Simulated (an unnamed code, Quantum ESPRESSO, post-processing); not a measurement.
Computed results, one entry a study.

### 3 layers of CaO(001) between Mo(100) leads: ballistic transmission

The cell holds 27 atoms: 21 Mo, 3 O and 3 Ca. Cell: a = 3.160 Å, b = 3.160 Å, c = 41.200 Å, α = 90.0°, β = 90.0°, γ = 90.0°. It derives from CaO. Regions: left lead, 10 atoms (10 Mo); channel, 7 atoms (3 O, 3 Ca and 1 Mo); right lead, 10 atoms (10 Mo). The structure is stacked along c, and the current runs across the ab planes.

```
method                                                     : plane-wave DFT, PBEsol, GBRV ultrasoft pseudopotentials (and 3 further levels or steps)
program                                                    : Quantum ESPRESSO 7.5, the unnamed code and post-processing
settings of one run                                        : cutoff 40 Ry, smearing, Marzari-Vanderbilt smearing, smearing width 0.01 Ry, SCF threshold 1.00e-7 Ry, gbrv-pbesol-1.5 potentials, 8×8×1 k-mesh, mpi ranks 4, pools 4, omp threads 1, 3 layers
notes                                                      : This run has no spin polarisation, although Mo can carry a moment. Points with over 2.5 times the mean carry 94 % of T, so the mean leans on few points, and the mesh was not tested. The geometry is as built, not relaxed, and the leads are short. A semilocal barrier gap is too small, so real barriers mostly pass less.
conductance from T at the Fermi level, a cell (G₀ = 2e²/h) : 0.0105 G₀
conductance per area                                       : 8.11 S/μm²
lead channels per spin                                     : 1.49
the same conductance by unnamed                            : 0.00951 G₀
```

The junction conducts 0.0105 G₀ a cell at the Fermi level (PBEsol, GBRV ultrasoft). At the Fermi level the junction passes 0.70 % of what the leads offer, the tunnelling regime.

Measured cost of this study's runs, whether or not they are used above (PBEsol, CaMo7O, 27 atoms), on shared hosts:

| program | run | k-mesh | cutoff | hardware | wall time |
| --- | --- | --- | --- | --- | --- |
| unnamed code | SCF and transmission | 8×8×1 | 420 eV | 4 threads of Arm Neoverse V2 | 52 s |

Each time is that of one step. Some steps read the files of earlier runs, which need not all be listed here.

[Logs are printed without paths, hosts, clocks, repeated set-up lines and the standing remarks that a program may print on its own settings, such as how far it seeks lower states.]

[Hosts, paths, dates, database ids (printed as entryN), source tags and the programs' standing remarks are cut or masked in the printed files.]

[Maps of the electrostatic potential energy from the unnamed code leave out the sawtooth potential of an applied field or a dipole correction, so their vacuum need not be flat; planar profiles and work functions include it.]
